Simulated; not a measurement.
# 2H-TaSe2 monolayer in a perpendicular field, part 2 of 2

Wanted: the out-of-plane response of the 2H-TaSe2 monolayer. A positive field points along +c.

Plane-wave DFT, PBE-D3(BJ), built-in PAW (set soft_1); PAW set soft_1.

So far. Step 2 (Relaxing the slab): The lattice constant a goes from 3.470 to 3.437 Å.

**3. Single point, field 0**

A sawtooth potential applies the field, turning back in the middle of the vacuum. With the dipole correction the typed value is the field outside the slab. The induced dipole is small, so the SCF threshold is tight.

The cell differs from the one that the last finished run ended in (c 38.568 → 21.360 Å).

File input.yaml:

```yaml
crystal:
  lattice:
    - [3.437072567, 0.0, 0.0]
    - [-1.7185362835, 2.9765921576, 0.0]
    - [0.0, 0.0, 21.3604695572]
  atoms:
    - { symbol: Se, position: [0.3333333333, 0.6666666667, 0.4213390523] }
    - { symbol: Ta, position: [0.0, 0.0, 0.5] }
    - { symbol: Se, position: [0.3333333333, 0.6666666667, 0.5786609477] }
kpoints:
  mp_grid: { grid: [18, 18, 1] }
  band_path:
    path: [[0, 0, 0], [0.5, 0, 0], [0.33333333, 0.33333333, 0], [0, 0, 0]]
    npoints: 16
hamiltonian:
  xc: pbe
  dispersion: d3bj
  pseudopotentials: { kind: paw, paw: { folder: soft_1 } }
scf:
  occupations: { method: fermi_dirac, width: 0.02585 }
  convergence: { dr2_threshold: 1.0e-10 }
efield:
  axis: 3
  dipole_correction: true
  ramp_position: 0.97
  ramp_width: 0.06
  amplitude: 0
output:
  dos: { projected: true, e_range: [-6, 5] }
  write_potential: true
  write_density: true
  volumetric_format: npy
  elf: true
```

On the command line:

```
$ dft run input.yaml --threads 2 --pin off --max-ram 3072MiB --backend cpu --events-out ev --progress --plain --runs-dir out
```

Numbers of over 12 decimals in the logs are rounded to 6 here.

The program printed:

```text
[...]
Crystal: 3 atoms, lattice volume = 218.534 Å³
Basis set: ecut = 420 eV, 4247 PW (Γ)
Bands: 27, of which v1, the nominal top of the filled ones, is band 23 counted from 1 (22 counted from 0)
Symmetry: 6 space group operations
k-points: 37 of 324 (time reversal used)
[...]
SCF iter   1: F=—  HF=-20875.142941 eV  |F-HF|=—  |Δ(HF+E_count)|=         —  Δρ=2.02e-2  dr2=1.17e0  ethr=2.58e-3  p=0.000 e·Å  D=5.11e-14 V/Å  ΔV_dip=-0.00 eV  dr2_dipole=1.29e-10  V_vac-E_F(+/−)=6.40/6.40 eV  ⟨swp⟩=1.0  Hψ=6201  notcnv=0
efield: sawtooth ramp at fractional position 0.9700 (set: `efield.ramp_position`, or a place that a band, a saddle search or an elastic batch's reference lends), width 0.0600; the density the first Hamiltonian is built on has a dipole p = 0.000 e·Å; the dipole correction subtracts the counter field D = 5.11e-14 V/Å, which shifts the + side's vacuum level by -0.00 eV against the − side's; the planar-averaged density in the ramp window peaks in size at 9.9e-6 e/Å³
[...]
SCF iter   2: F=—  HF=-20874.911537 eV  |F-HF|=—  |Δ(HF+E_count)|=   2.31e-1  Δρ=1.03e-2  dr2=6.64e-1  ethr=2.58e-3  p=-0.000 e·Å  D=-2.92e-5 V/Å  ΔV_dip=0.00 eV  dr2_dipole=6.55e-9  V_vac-E_F(+/−)=4.68/4.68 eV  ⟨swp⟩=4.0  Hψ=1874  notcnv=0
[...]
SCF iter  11: F=-20874.802033 eV  HF=-20874.802033 eV  |F-HF|=2.55e-11  |Δ(HF+E_count)|=  7.86e-10  Δρ=1.14e-7  dr2=2.66e-11  ethr=1.00e-12  p=0.000 e·Å  D=2.11e-7 V/Å  ΔV_dip=-0.00 eV  dr2_dipole=1.57e-12  V_vac-E_F(+/−)=5.35/5.35 eV  ⟨swp⟩=4.0  Hψ=2808  notcnv=0
SCF 1 converged in 11 iterations: F = -20874.802033 eV  dr2 = 2.66e-11
[...]
NSCF: frozen V_eff on 49 k-points
efield: sawtooth ramp at fractional position 0.9700 (kept from the solve that this one continues, or follows in the run), width 0.0600; the density the first Hamiltonian is built on has a dipole p = 0.000 e·Å; the dipole correction subtracts the counter field D = 2.11e-7 V/Å, which shifts the + side's vacuum level by -0.00 eV against the − side's; the planar-averaged density in the ramp window peaks in size at 9.9e-6 e/Å³
WARN: The output density's exchange-correlation potential varies sharply where the density is thin. Do not read a vacuum level from v_tot or v_xc, or from such a field of the output density. On a cell that repeats whose density bears no net charge and no dipole along the vacuum's axis use v_es (v_loc + v_h of the components); under efield.dipole_correction with no amplitude use v_es + v_field, which holds any externa [...]
SCF converged after 11 iterations
Free energy (F): -20874.802033 eV
[...]
Internal energy: -20874.795594 eV  (E = F + TS)
E sigma→0 (E₀):  -20874.798814 eV
Entropy (-TS):   -0.006440 eV (-2.147 meV/atom)
Fermi energy:    -0.485932 eV
Dipole field:    D = -0.000001 V/Å  (p = -0.000002 e·Å, saw-weighted, corrected)
Work function:   Φ+ = 5.3537 eV   Φ− = 5.3537 eV
Levels:          The Fermi level and band energies are counted from a zero that moves with the ramp; work functions are not
[...]
--- Band table (eV; the first three rows and the last of 37) ---
  k-point 0: bands = [... 19 lower, -2.1236, -1.3002, -1.3002, 0.1607, 2.7723, 2.7723, 2.8633, 2.8633]
  k-point 1: bands = [... 19 lower, -2.2201, -1.3770, -1.3033, 0.1374, 2.6876, 2.6881, 2.8208, 2.8613]
  k-point 2: bands = [... 19 lower, -2.2287, -1.5804, -1.3577, 0.0479, 2.3978, 2.5588, 2.7116, 3.0960]
  k-point 36: bands = [... 19 lower, -3.7948, -3.2384, -2.2485, 0.2012, 1.7399, 3.2189, 3.7131, 4.8651]
```

It took 17 s on 2 threads of Intel Xeon Platinum 8259CL at 2.50GHz (Skylake/Cascade Lake), shared host; peak memory 0.8 GiB.

In the SCF lines HF is the Harris–Foulkes energy and dr2 the Hartree energy of the density residual, in eV; the loop may stop once dr2 is under the threshold and the program's other checks hold. Hψ counts applications of the Hamiltonian.

This step gave:

```yaml
energy_at_zero_smearing: -20874.7988 eV
work_function_upper_face: 5.354 eV
dipole_along_the_normal: -1.69e-6 e·Å
```

Running mean over a fixed 2.5 Å (it still follows the layers) of the planar mean; the ramp of the sawtooth is left out. Electron's electrostatic potential energy less the Fermi level against z:

```tsv
z (Å)	electron's electrostatic potential energy less the Fermi level (eV)
3.0	5.35
3.5	5.35
4.0	5.35
4.5	5.35
5.0	5.35
5.5	5.35
6.0	5.32
6.5	5.20
7.0	4.63
7.5	3.24
8.0	1.70
8.5	-0.187
9.0	-2.55
9.5	-5.64
10.0	-7.57
10.5	-8.23
11.0	-8.12
11.5	-7.19
12.0	-4.80
12.5	-1.78
13.0	0.365
13.5	2.15
14.0	3.66
14.5	4.88
15.0	5.25
15.5	5.33
16.0	5.35
16.5	5.35
17.0	5.35
17.5	5.35
18.0	5.35
```

The density of states has structure finer than the step of the table below, so its rows give means over 0.2 eV, whole bins alone (the curve runs from -6 to 1.99 eV). Peaks (eV: height): -4.35: 5.00, -3.96: 5.91, -3.71: 5.87, -3.52: 6.35, -2.77: 7.12, -1.53: 6.40, -0.07: 5.55.

Table of density of states by energy, zero at the Fermi level; means over each step:

```tsv
energy (eV)	density of states (states/eV a cell)
-5.8	0
-5.6	0.409
-5.4	1.37
-5.2	1.57
-5.0	1.93
-4.8	2.39
-4.6	2.35
-4.4	2.68
-4.2	1.40
-4.0	3.33
-3.8	1.91
-3.6	5.16
-3.4	1.01
-3.2	1.20
-3.0	1.15
-2.8	3.12
-2.6	3.35
-2.4	2.89
-2.2	1.92
-2.0	1.71
-1.8	2.47
-1.6	5.22
-1.4	4.16
-1.2	3.24
-1.0	2.49
-0.8	1.31
-0.6	0
-0.4	1.09
-0.2	2.23
0.0	3.01
0.2	1.68
0.4	1.24
0.6	0.855
0.8	0
```

Projected DOS per atom over height of the atomic layer and energy from the Fermi level. Layers: Se Ta Se from below.

Ten even steps from '0' (0.00 states/eV) to '9' (1.93 states/eV), each cell a mean:
```
000
000
000
010
050
191
040
101
626
959
444
333
555
323
111
757
434
333
343
333
111
000
```
Columns: height of the atomic layer (Å) from 9 to 12.4; rows upwards: energy from the Fermi level (eV) from -5.96 to 1.96.

Electronic bands along the path, in eV, zero at the Fermi level:

```tsv
point	band 19	band 20	band 21	band 22	band 23	band 24	band 25	band 26
Γ	-1.88	-1.64	-0.81	-0.81	0.65	3.26	3.26	3.35
halfway	-3.01	-1.80	-1.31	-1.27	-0.10	2.69	2.93	3.31
M	-3.61	-2.47	-1.58	-0.86	-0.37	3.23	3.55	4.12
halfway	-3.52	-2.70	-2.35	-1.61	0.22	2.89	3.77	4.11
K	-3.79	-3.31	-2.75	-1.76	0.69	2.23	3.70	4.20
halfway	-3.12	-2.55	-1.66	-0.99	-0.06	2.43	3.15	3.21
Γ	-1.88	-1.64	-0.81	-0.81	0.65	3.26	3.26	3.35
```

Electrostatic potential energy in the ca plane at fractional y = 0.667, with atoms of Se within 0.2 Å of it. With pseudopotentials it is smooth inside the atoms' cores, unlike the true potential.

Ten even steps from '0' (-17 eV) to '9' (5 eV), each cell a mean:
```
99999999999999999998876322578889999999999999
99999999999999999999876312478899999999999999
99999999999999999987776434577788999999999999
99999999999999999841136666651126899999999999
99999999999999998503403777502412799999999999
99999999999999998329931687408960699999999999
99999999999999998317821687506940699999999999
99999999999999999610005777620004899999999999
99999999999999999875466545665468999999999999
```
Columns run along c (16.0 Å, from fractional 0.09 to 0.84 of the cell; values clipped at the 3rd and 97th percentile), rows up along a (3.4 Å). Atoms in or near the plane, at fractional coordinates: Se at (0.42, 0.33), Se at (0.58, 0.33).

ELF in the ca plane at fractional y = 0.667, with atoms of Se within 0.2 Å of it. It is the smooth field of the valence electrons, not physical close to the nuclei.

Values, 5 rows by 16 columns, each cell a mean:
```
0.00 0.00 0.00 0.00 0.00 0.02 0.13 0.28 0.18 0.18 0.28 0.13 0.02 0.00 0.00 0.00
0.00 0.00 0.00 0.00 0.01 0.15 0.49 0.59 0.27 0.27 0.59 0.49 0.15 0.01 0.00 0.00
0.00 0.00 0.00 0.00 0.07 0.56 0.82 0.55 0.47 0.47 0.55 0.82 0.56 0.07 0.00 0.00
0.00 0.00 0.00 0.00 0.09 0.62 0.81 0.36 0.47 0.47 0.36 0.81 0.62 0.09 0.00 0.00
0.00 0.00 0.00 0.00 0.03 0.33 0.72 0.72 0.38 0.38 0.72 0.72 0.33 0.03 0.00 0.00
```
Columns run along c (16.0 Å, from fractional 0.09 to 0.84 of the cell), rows up along a (3.4 Å). Atoms in or near the plane, at fractional coordinates: Se at (0.42, 0.33), Se at (0.58, 0.33).

Valence density in the ca plane at fractional y = 0.667, with atoms of Se within 0.2 Å of it. It is the smooth field of the valence electrons, not physical close to the nuclei.

Ten steps, logarithmic in the rise over the least value, from '0' (0 e/Å³) to '9' (44 e/Å³), each cell a mean:
```
00000000000000000000000111100000000000000000
00000000000000000000000111100000000000000000
00000000000000000000111111111100000000000000
00000000000000000012211100112211000000000000
00000000000000000125531100124642100000000000
00000000000000000149952100138972100000000000
00000000000000000147842100127862100000000000
00000000000000000123321100122321000000000000
00000000000000000011111111111110000000000000
```
Columns run along c (16.0 Å, from fractional 0.09 to 0.84 of the cell), rows up along a (3.4 Å). Atoms in or near the plane, at fractional coordinates: Se at (0.42, 0.33), Se at (0.58, 0.33).

The work function of the upper face is 5.35 eV.

**4. Single point, field 0.1 V/Å**

input.yaml: that of step 3 with these lines changed.

```diff
@@ -24,7 +24,6 @@
   dipole_correction: true
-  ramp_position: 0.97
-  ramp_width: 0.06
-  amplitude: 0
+  ramp_position: 0.9298
+  ramp_width: 0.1404
+  amplitude: 0.1
 output:
-  dos: { projected: true, e_range: [-6, 5] }
   write_potential: true
@@ -32,2 +31 @@
   volumetric_format: npy
-  elf: true
```

The program printed:

```text
[...]
Crystal: 3 atoms, lattice volume = 218.534 Å³
Basis set: ecut = 420 eV, 4247 PW (Γ)
Bands: 27, of which v1, the nominal top of the filled ones, is band 23 counted from 1 (22 counted from 0)
Symmetry: 6 space group operations
k-points: 37 of 324 (time reversal used)
[...]
--- Band table (eV; the first three rows and the last of 37) ---
  k-point 0: bands = [... 19 lower, -2.1242, -1.3007, -1.3007, 0.1603, 2.7718, 2.7718, 2.8630, 2.8630]
  k-point 1: bands = [... 19 lower, -2.2207, -1.3774, -1.3038, 0.1369, 2.6808, 2.6935, 2.8200, 2.8612]
  k-point 2: bands = [... 19 lower, -2.2292, -1.5808, -1.3582, 0.0474, 2.3962, 2.5588, 2.7111, 3.0956]
  k-point 36: bands = [... 19 lower, -3.7953, -3.2388, -2.2488, 0.2008, 1.7395, 3.2184, 3.7126, 4.8646]
[key lines of the parts left out:]
SCF converged after 11 iterations
Free energy (F): -20874.803615 eV
Fermi energy:    -0.486343 eV
Dipole field:    D = 0.026191 V/Å  (p = 0.031631 e·Å, saw-weighted, corrected)
```

Run time: 18 s. Hardware: 2 threads; peak memory 0.71 GiB; 35 s of CPU time.

The dipole is 0.0316 e·Å.

**5. Single point, field -0.1 V/Å**

input.yaml: that of step 4 with these lines changed.

```diff
@@ -26,3 +26,3 @@
   ramp_width: 0.1404
-  amplitude: 0.1
+  amplitude: -0.1
 output:
```

The program printed:

```text
[...]
Crystal: 3 atoms, lattice volume = 218.534 Å³
Basis set: ecut = 420 eV, 4247 PW (Γ)
Bands: 27, of which v1, the nominal top of the filled ones, is band 23 counted from 1 (22 counted from 0)
Symmetry: 6 space group operations
k-points: 37 of 324 (time reversal used)
[...]
--- Band table (eV; the first three rows and the last of 37) ---
  k-point 0: bands = [... 19 lower, -2.1242, -1.3007, -1.3007, 0.1603, 2.7718, 2.7718, 2.8630, 2.8630]
  k-point 1: bands = [... 19 lower, -2.2207, -1.3774, -1.3038, 0.1369, 2.6808, 2.6935, 2.8200, 2.8612]
  k-point 2: bands = [... 19 lower, -2.2292, -1.5808, -1.3582, 0.0474, 2.3962, 2.5588, 2.7111, 3.0956]
  k-point 36: bands = [... 19 lower, -3.7953, -3.2388, -2.2488, 0.2008, 1.7395, 3.2184, 3.7126, 4.8646]
[key lines of the parts left out:]
SCF converged after 11 iterations
Free energy (F): -20874.803615 eV
Fermi energy:    -0.486343 eV
Dipole field:    D = -0.026191 V/Å  (p = -0.031631 e·Å, saw-weighted, corrected)
```

Wall time 17 s (2 threads); peak memory 0.69 GiB.

The dipole is -0.0316 e·Å.

**6. Response, atoms held**

This step: plane-wave DFT, PBE-D3(BJ), built-in PAW (set soft_1); response to a field along the normal, atoms held; PAW set soft_1.

The dipoles give the slope, and the difference of two potentials shows where the field is screened.

Numbers from this step:

```
equivalent conductor thickness p/(ε₀AE) : 5.595 Å
distance between the outer atoms        : 3.360 Å
```

Table of dipole of the cell by applied field:

```tsv
applied field (V/Å)	dipole of the cell (e·Å)
-0.1000	-0.0316
0.0000	-1.7e-6
0.1000	0.0316
```

Local field over the applied field, running mean. From the potentials at -0.1 and 0.1 V/Å; running mean over 2.5 Å. Table of local field over applied field by z:

```tsv
z (Å)	local field over applied field
4.01	1.000
4.30	0.999
4.75	0.998
5.04	0.995
5.49	0.988
5.79	0.977
6.23	0.944
6.53	0.903
6.82	0.841
7.27	0.708
7.57	0.606
8.01	0.447
8.31	0.341
8.75	0.195
9.05	0.122
9.35	0.0775
9.79	0.0508
10.09	0.0411
10.53	0.0270
10.83	0.0270
11.27	0.0411
11.57	0.0508
12.02	0.0775
12.31	0.122
12.61	0.195
13.05	0.341
13.35	0.447
13.80	0.606
14.09	0.708
14.54	0.841
14.83	0.903
15.13	0.944
15.58	0.977
15.87	0.988
16.32	0.995
16.61	0.998
17.06	0.999
17.36	1.000
```

Electrons, planar mean, per unit field. The induced electron density by z:

```tsv
z (Å)	induced electron density (e/Å³ per V/Å)
4.01	1.6e-6
4.30	3.2e-6
4.75	9.3e-6
5.04	1.9e-5
5.49	5.2e-5
5.79	1.0e-4
6.23	2.6e-4
6.53	4.8e-4
6.82	8.6e-4
7.27	0.00189
7.57	0.00286
8.01	0.00375
8.31	0.00279
8.75	7.6e-4
9.05	6.4e-4
9.35	9.4e-4
9.79	-1.5e-4
10.09	-0.00119
10.53	-3.9e-4
10.83	3.9e-4
11.27	0.00119
11.57	1.5e-4
12.02	-9.4e-4
12.31	-6.4e-4
12.61	-7.6e-4
13.05	-0.00279
13.35	-0.00375
13.80	-0.00286
14.09	-0.00189
14.54	-8.6e-4
14.83	-4.8e-4
15.13	-2.6e-4
15.58	-1.0e-4
15.87	-5.2e-5
16.32	-1.9e-5
16.61	-9.3e-6
17.06	-3.2e-6
17.36	-1.6e-6
```

By hand: between -0.1 and 0.1 V/Å the dipole changes by 0.06326 e·Å, a slope of 0.3163 e·Å²/V. A perfect conductor of thickness t has p = ε₀AEt, so t = 180.95 × 0.3163 / 10.231 = 5.59 Å (e/ε₀ = 180.95 V·Å, A in Å²).

The induced dipole is that of a conductor 5.59 Å thick.

**7. What came out**

- gap without field: none
- work function, upper face: 5.35 eV
- equivalent conductor thickness, atoms held: 5.59 Å

In words: The induced dipole equals that of a perfect conductor 5.59 Å thick, while the outer atoms lie 3.36 Å apart. There is no gap over 0.03 eV, with or without the field. The first relaxation ran with spin and lost its moment, and the later runs have none; other magnetic states were not tried. Spin-orbit coupling is left out, which matters for the bands of elements this heavy.

[Logs are printed without paths, hosts, clocks, repeated set-up lines and the standing remarks that a program may print on its own settings, such as how far it seeks lower states.]

[Hosts, paths, dates, database ids (printed as entryN), source tags and the programs' standing remarks are cut or masked in the printed files.]

[Maps of the electrostatic potential energy from the program leave out the sawtooth potential of an applied field or a dipole correction, so their vacuum need not be flat; planar profiles and work functions include it.]

[The density of states shown here was stored with 400 of the rows of the run's finer table, so its peaks can read low, often by over a quarter, or be missed, and its means over a window can be off by a tenth or more.]
